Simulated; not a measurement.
**From PBEsol to G0W0: SnS (rocksalt (001) film, 2 layers)**

Aim: the quasiparticle gap of SnS (rocksalt (001) film, 2 layers), starting from PBEsol.

Method: PBEsol, then G0W0 on it, plane waves, PAW.

Report form: the programs' logs are mostly left out.

### 1. The starting structure

The cell holds 4 atoms: 2 Sn and 2 S. Cell: a = 4.101 Å, b = 4.101 Å, c = 28.700 Å, α = 90.0°, β = 90.0°, γ = 90.0°. It derives from SnS. Vacuum lies along c.

The structure was relaxed with PBEsol (ions only). The runs that relaxed it are not among those shown. The Coulomb interaction is cut off across the vacuum.

The logs state that the PAW files were generated under PBE.

### 2. The PBEsol band structure

Levels along a band path and on the mesh show where this functional puts the band edges.

This step: DFT, PBEsol, plane waves, PAW; PAW set soft_1.

input.yaml reads:

```yaml
crystal:
  lattice:
    - [4.1012193309, 0.0, 0.0]
    - [0.0, 4.1012193309, 0.0]
    - [0.0, 0.0, 28.7]
  atoms:
    - { symbol: Sn, position: [0.0, 0.0, 0.4521656595] }
    - { symbol: S, position: [0.5, 0.5, 0.4588981289] }
    - { symbol: Sn, position: [0.5, 0.5, 0.5478343405] }
    - { symbol: S, position: [0.0, 0.0, 0.5411018711] }
  periodic: [true, true, false]
kpoints:
  mp_grid: { grid: [6, 6, 1] }
  band_path:
    path: [[0, 0, 0], [0.5, 0, 0], [0.5, 0.5, 0], [0, 0.5, 0], [0, 0, 0]]
    npoints: 10
hamiltonian:
  xc: pbesol
  pseudopotentials: { kind: paw, paw: { folder: soft_1 }, xc_functional: pbe }
scf:
  occupations: { method: fermi_dirac, width: 0.02 }
  n_extra_bands: 5
output:
  eigenvalues: true
  write_density: true
  write_potential: true
  elf: true
  volumetric_format: npy
```

Run with:

```console
$ dft run input.yaml --threads 8 --pin off --max-ram 17510MiB --backend cpu --events-out ev --progress --plain --runs-dir out
```

It took 4 s on 8 threads of Arm Neoverse V1, shared host; peak memory 0.98 GiB; 24 s of CPU time.

This step gave:

```yaml
filled_bands: 20
gap: 1.157 eV
valence_top_at: k = (0.400, 0.000, 0.000)
conduction_bottom_at: k = (0.400, 0.000, 0.000)
least_direct_gap: 1.157 eV
cell_height: 28.7 Å
thickness_between_outer_atoms: 2.746 Å
ionisation_potential_top_face: 4.464 eV
electron_affinity_top_face: 3.307 eV
```

Over mesh and path the gap is 1.157 eV, direct, at k = (0.400, 0.000, 0.000). On the 6×6×1 mesh alone the same run gives 1.685 eV, so that mesh misses an edge of PBEsol: 1.685 − 1.157 = +0.528 eV. The program's warnings for this run: xc potential rough in thin density.

The electronic bands at the labelled points (eV, zero at the top of the highest nominally filled band):

```
  point  band 17  band 18  band 19  band 20  band 21  band 22  band 23  band 24
      Γ    -3.45    -2.07    -2.07    -0.42     1.53     3.64     3.82     4.59
halfway    -2.74    -1.80    -0.75    -0.73     1.97     2.24     2.97     3.66
      X    -1.96    -1.96    -0.39    -0.39     1.58     1.58     2.29     2.29
halfway    -2.51    -2.51    -1.63    -1.63     2.64     2.64     3.80     3.80
      S    -3.58    -3.58    -1.91    -1.91     3.88     3.88     4.65     4.65
halfway    -2.51    -2.51    -1.63    -1.63     2.64     2.64     3.80     3.80
      Y    -1.96    -1.96    -0.39    -0.39     1.58     1.58     2.29     2.29
halfway    -2.74    -1.80    -0.75    -0.73     1.97     2.24     2.97     3.66
      Γ    -3.45    -2.07    -2.07    -0.42     1.53     3.64     3.82     4.59
```

ELF in the ca plane at fractional y = 0.000, with atoms of Sn and S within 0.2 Å of it. It is the smooth field of the valence electrons, not physical close to the nuclei.

Ten even steps from '0' (0.00) to '9' (0.86), each cell a mean:
```
00000000000001368985300024894269963100000000
00000000000000136886422223799899841000000000
00000000000000012466443222478987410000000000
00000000000000000112222110134543100000000000
00000000000000000000011000001110000000000000
00000000000000000000000000000000000000000000
00000000000000000001111100012221000000000000
00000000000000001244433211257775210000000000
00000000000000024776433323589998631000000000
00000000000000258986310124897589862000000000
00000000000001369985200024892049973100000000
```
Columns run along c (16.0 Å, from fractional 0.18 to 0.73 of the cell), rows up along a (4.1 Å). Atoms in or near the plane, at fractional coordinates: Sn at (0.45, 0.00), S at (0.54, 0.00).

Electrostatic potential energy in the ca plane at fractional y = 0.000, with atoms of Sn and S within 0.2 Å of it. With pseudopotentials it is smooth inside the atoms' cores, unlike the true potential.

Values in eV, 6 rows by 16 columns, each cell a mean:
```
  0   0   0   0   0   0  -3 -22 -23 -10 -32 -15   0   0   0   0
  0   0   0   0   0   0  -1  -9 -12  -3  -6  -2   0   0   0   0
  0   0   0   0   0   0   0  -1  -2  -1  -1  -1   0   0   0   0
  0   0   0   0   0   0   0  -2  -3  -1  -1  -1   0   0   0   0
  0   0   0   0   0   0  -1 -14 -19  -4 -13  -5   0   0   0   0
  0   0   0   0   0   0  -3 -20 -18 -13 -35 -18   0   0   0   0
```
Columns run along c (16.0 Å, from fractional 0.18 to 0.73 of the cell; values clipped at the 3rd and 97th percentile), rows up along a (4.1 Å). Atoms in or near the plane, at fractional coordinates: Sn at (0.45, 0.00), S at (0.54, 0.00).

### 3. One-shot GW

G0W0 replaces the xc potential by a self-energy built once from the orbitals of the start. Levels are corrected in the window of bands that the input names, at points of the mesh.

This step: G0W0 on PBEsol, plane waves, PAW; PAW set soft_1.

input.yaml, the sections that differ from step 2:

```yaml
kpoints:
  mp_grid: { grid: [4, 4, 1] }
scf:
  occupations: { method: fixed }
  convergence: { dr2_threshold: 1.0e-10 }
gw:
  n_empty_bands: 387
  ecut_chi: 50.0
  qp_bands: [v2, c2]
  qp_kpoints: band_edges
  screening: { model: contour_deformation }
# crystal, hamiltonian: as in step 2
# output: removed
```

The job ended after 45 s (8 threads; peak memory 4 GiB; 5.6 min of CPU time).

Numbers from this step:

```yaml
bands_summed: 407
plane_waves_in_the_screening_matrix: 413
q_points_in_the_mesh: 16
g0w0_gap_over_the_corrected_points: 2.435 eV
k_of_the_valence_top: 0.25, 0.25, 0
k_of_the_conduction_bottom: 0, 0, 0
starting_gap_on_the_mesh: 1.866 eV
z_at_the_valence_top: 0.7148
z_at_the_conduction_bottom: 0.7533
least_direct_g0w0_gap_over_the_corrected_points: 2.547 eV
```

Over 4 of 6 irreducible mesh points the G0W0 gap is 2.435 eV, from k = (0.250, 0.250, 0.000) to k = Γ. The PBEsol gap of this run on the mesh is 1.866 eV. The two states that bound the G0W0 gap lie that far apart at the start, so the correction of the gap is 2.435 − 1.866 = +0.569 eV. The start of this run differs from the step before in mesh (6×6×1 and 4×4×1).

Labels follow the order of the start: v1 is the top filled band, c1 the lowest empty one; levels that stay degenerate share a row, the window can cut a multiplet, doubted levels are not marked in this list, bands outside the window were not corrected, and the list may be a part of the corrected levels. Levels before and after the correction, in eV, zero at the valence-band top of each column:

```
           conduction bottom  valence top
Kohn-Sham               1.87         0.00
     G0W0               2.43         0.00
```

```
                      level  occupation  energy (eV)
Kohn-Sham              Γ v2           2       -1.736
Kohn-Sham              Γ v1           2       -0.087
Kohn-Sham              Γ c1           0        1.866
Kohn-Sham              Γ c2           0        3.982
Kohn-Sham  (0.25 0.25 0) v2           2       -1.036
Kohn-Sham  (0.25 0.25 0) v1           2        0.000
Kohn-Sham  (0.25 0.25 0) c1           0        2.050
Kohn-Sham  (0.25 0.25 0) c2           0        2.948
     G0W0              Γ v2           2       -1.799
     G0W0              Γ v1           2       -0.112
     G0W0              Γ c1           0        2.435
     G0W0              Γ c2           0        4.600
     G0W0  (0.25 0.25 0) v2           2       -1.071
     G0W0  (0.25 0.25 0) v1           2        0.000
     G0W0  (0.25 0.25 0) c1           0        2.815
     G0W0  (0.25 0.25 0) c2           0        3.809
```

The parts of the quasiparticle energy for the two states that bound the G0W0 gap, in eV on the run's own scale (QP = start + Σx + Σc − Vxc, with Σc at the quasiparticle energy):

```
             edge                      k  band   start       Σx      Σc      Vxc      Z      QP
      valence top  (0.250, 0.250, 0.000)    20  −4.803  −16.375   1.350  −14.846  0.715  −4.981
conduction bottom                      Γ    21  −2.937   −5.367  −2.982   −8.739  0.753  −2.546
```

### 4. Spin-orbit coupling

This run has two-component orbitals with spin-orbit coupling.

This step: DFT, PBEsol with spin-orbit coupling, plane waves, PAW; PAW set soft_1.

input.yaml reads:

```yaml
crystal:
  lattice:
    - [4.1012193309, 0.0, 0.0]
    - [0.0, 4.1012193309, 0.0]
    - [0.0, 0.0, 28.7]
  atoms:
    - { symbol: Sn, position: [0.0, 0.0, 0.4521656595] }
    - { symbol: S, position: [0.5, 0.5, 0.4588981289] }
    - { symbol: Sn, position: [0.5, 0.5, 0.5478343405] }
    - { symbol: S, position: [0.0, 0.0, 0.5411018711] }
  periodic: [true, true, false]
kpoints:
  mp_grid: { grid: [6, 6, 1] }
  band_path:
    path:
      - [0.0, 0.0, 0.0]
      - [0.5, 0.0, 0.0]
      - [0.5, 0.5, 0.0]
      - [0.0, 0.5, 0.0]
      - [0.4, 0.0, 0.0]
    npoints: 1
hamiltonian:
  xc: pbesol
  pseudopotentials: { kind: paw_fr, paw: { folder: soft_1 }, xc_functional: pbe }
scf:
  occupations: { method: fermi_dirac, width: 0.02 }
  n_extra_bands: 10
magnetization:
  noncollinear: true
  spin_orbit: true
output:
  eigenvalues: true
```

It took 13 s on 8 threads; peak memory 2.6 GiB.

This step gave:

- gap: 1.112 eV
- valence top at: k = (0.400, 0.000, 0.000)
- conduction bottom at: k = (0.400, 0.000, 0.000)
- least direct gap: 1.112 eV
- cell height: 28.7 Å
- thickness between outer atoms: 2.746 Å
- ionisation potential (top face): 4.468 eV
- electron affinity (top face): 3.356 eV

Over mesh and listed points the gap is 1.112 eV, direct, at k = (0.400, 0.000, 0.000). On the 6×6×1 mesh alone the same run gives 1.625 eV, so that mesh misses an edge of PBEsol+SOC: 1.625 − 1.112 = +0.513 eV. PBEsol+SOC against PBEsol: 1.112 − 1.157 = −0.045 eV, with the same mesh, set of files (read in its fully relativistic form for the spin-orbit run) and cutoff, and both edges at the same k points. The spin-orbit run sees mesh and listed points alone, so its gap is an upper bound: the coupling can move an edge off these points, and the change over the zone, its sign included where it is small, is not known.

### 5. Side by side

Each gap is the least one over the points named; times are wall times on shared hosts, not benchmarks. A G0W0 time includes the run's own self-consistent start. Runs with listed points see these and the mesh alone, so an edge that moves elsewhere is missed. Rows marked * are further runs, not shown as steps, whose inputs differ from the G0W0 step on the same start in the columns given; solver thresholds can differ too.

```
       level   mesh       files, cutoff  bands summed, screening                          points  gap (eV)            valence top      conduction bottom  least direct gap (eV)  time
      PBEsol  6×6×1  soft_1 PAW, 420 eV                        -                   mesh and path     1.157  (0.400, 0.000, 0.000)  (0.400, 0.000, 0.000)                  1.157   4 s
  PBEsol+SOC  6×6×1  soft_1 PAW, 420 eV                        -          mesh and listed points     1.112  (0.400, 0.000, 0.000)  (0.400, 0.000, 0.000)                  1.112  13 s
G0W0@PBEsol*  4×4×1  soft_1 PAW, 420 eV               182, 28 eV  4 of 6 irreducible mesh points     2.291  (0.250, 0.250, 0.000)                      Γ                  2.430  13 s
 G0W0@PBEsol  4×4×1  soft_1 PAW, 420 eV               407, 50 eV  4 of 6 irreducible mesh points     2.435  (0.250, 0.250, 0.000)                      Γ                  2.547  45 s
```

### 6. Results

```yaml
pbesol_gap_over_mesh_and_path: 1.157 eV, direct, at k = (0.400, 0.000, 0.000)
g0w0_pbesol_gap_over_4_of_6_irreducible_mesh_points: 2.435 eV, from k = (0.250, 0.250, 0.000) to k = Γ
pbesol_soc_gap_over_mesh_and_listed_points: 1.112 eV
gw_settings: 4×4×1 mesh, 387 empty bands, screening to 50 eV, PAW set soft_1 files
known_limits: finite bands, screening cutoff and k mesh; no spin-orbit coupling in G0W0; screening cutoff under 40 eV in some runs
```

Over 4 of 6 irreducible mesh points the G0W0 gap is 2.435 eV, from k = (0.250, 0.250, 0.000) to k = Γ. The PBEsol gap of this run on the mesh is 1.866 eV. The two states that bound the G0W0 gap lie that far apart at the start, so the correction of the gap is 2.435 − 1.866 = +0.569 eV. The valence state moves by −4.981 − (−4.803) = −0.178 eV and the conduction state by −2.546 − (−2.937) = +0.391 eV, on the run's own scale; with 182 bands the edge states move by +0.119 and +0.543 eV, so the split between the edges depends on the bands and cutoff. Over mesh and path, PBEsol puts the valence top at k = (0.400, 0.000, 0.000) and conduction bottom at k = (0.400, 0.000, 0.000), where no G0W0 correction was computed. The G0W0 gap over the whole zone is therefore not known from this run; at its settings it can only be equal to or under the 2.435 eV found, and no correction is carried over from another point. For the start itself the gap is 1.157 eV over mesh and path and 1.866 eV on the mesh of the G0W0 run, in runs that differ in mesh (6×6×1 and 4×4×1). From 182 bands and 28 eV to 407 bands and 50 eV the gap moves by 2.435 − 2.291 = +0.144 eV; bands and screening cutoff rise together, so their parts are not told apart. Two runs can't test a law of convergence, so the limit is not known. PBEsol+SOC against PBEsol: 1.112 − 1.157 = −0.045 eV, with the same mesh, set of files (read in its fully relativistic form for the spin-orbit run) and cutoff, and both edges at the same k points. The spin-orbit run sees mesh and listed points alone, so its gap is an upper bound: the coupling can move an edge off these points, and the change over the zone, its sign included where it is small, is not known. What spin-orbit coupling does to the G0W0 levels was not computed, so no sum with the G0W0 gap is formed. The G0W0 runs are scalar-relativistic. No pair of G0W0 runs that differ in the mesh alone is shown (4×4×1 is a supercell whose nearest images lie 16 Å apart), so the error from the mesh is not known here. G0W0 is shown with one set of atomic data (soft_1 PAW), so the error from the files is not known here. A screening cutoff under 40 eV is crude: G0W0@PBEsol with 182 bands at 28 eV.

[Paths, hosts, dates, memory and timing lines, banners, echoed tables and standing remarks are left out of the program output.]

[Logs are printed without paths, hosts, clocks, repeated set-up lines and the standing remarks that a program may print on its own settings, such as how far it seeks lower states.]

[Runs of the session that timed out or met a known fault of the program may be left out.]

[Cells called generated may have been cut or substituted from an entry of the Crystallography Open Database or the Materials Project.]

[Hosts, paths, dates, database ids (printed as entryN), source tags and the programs' standing remarks are cut or masked in the printed files.]
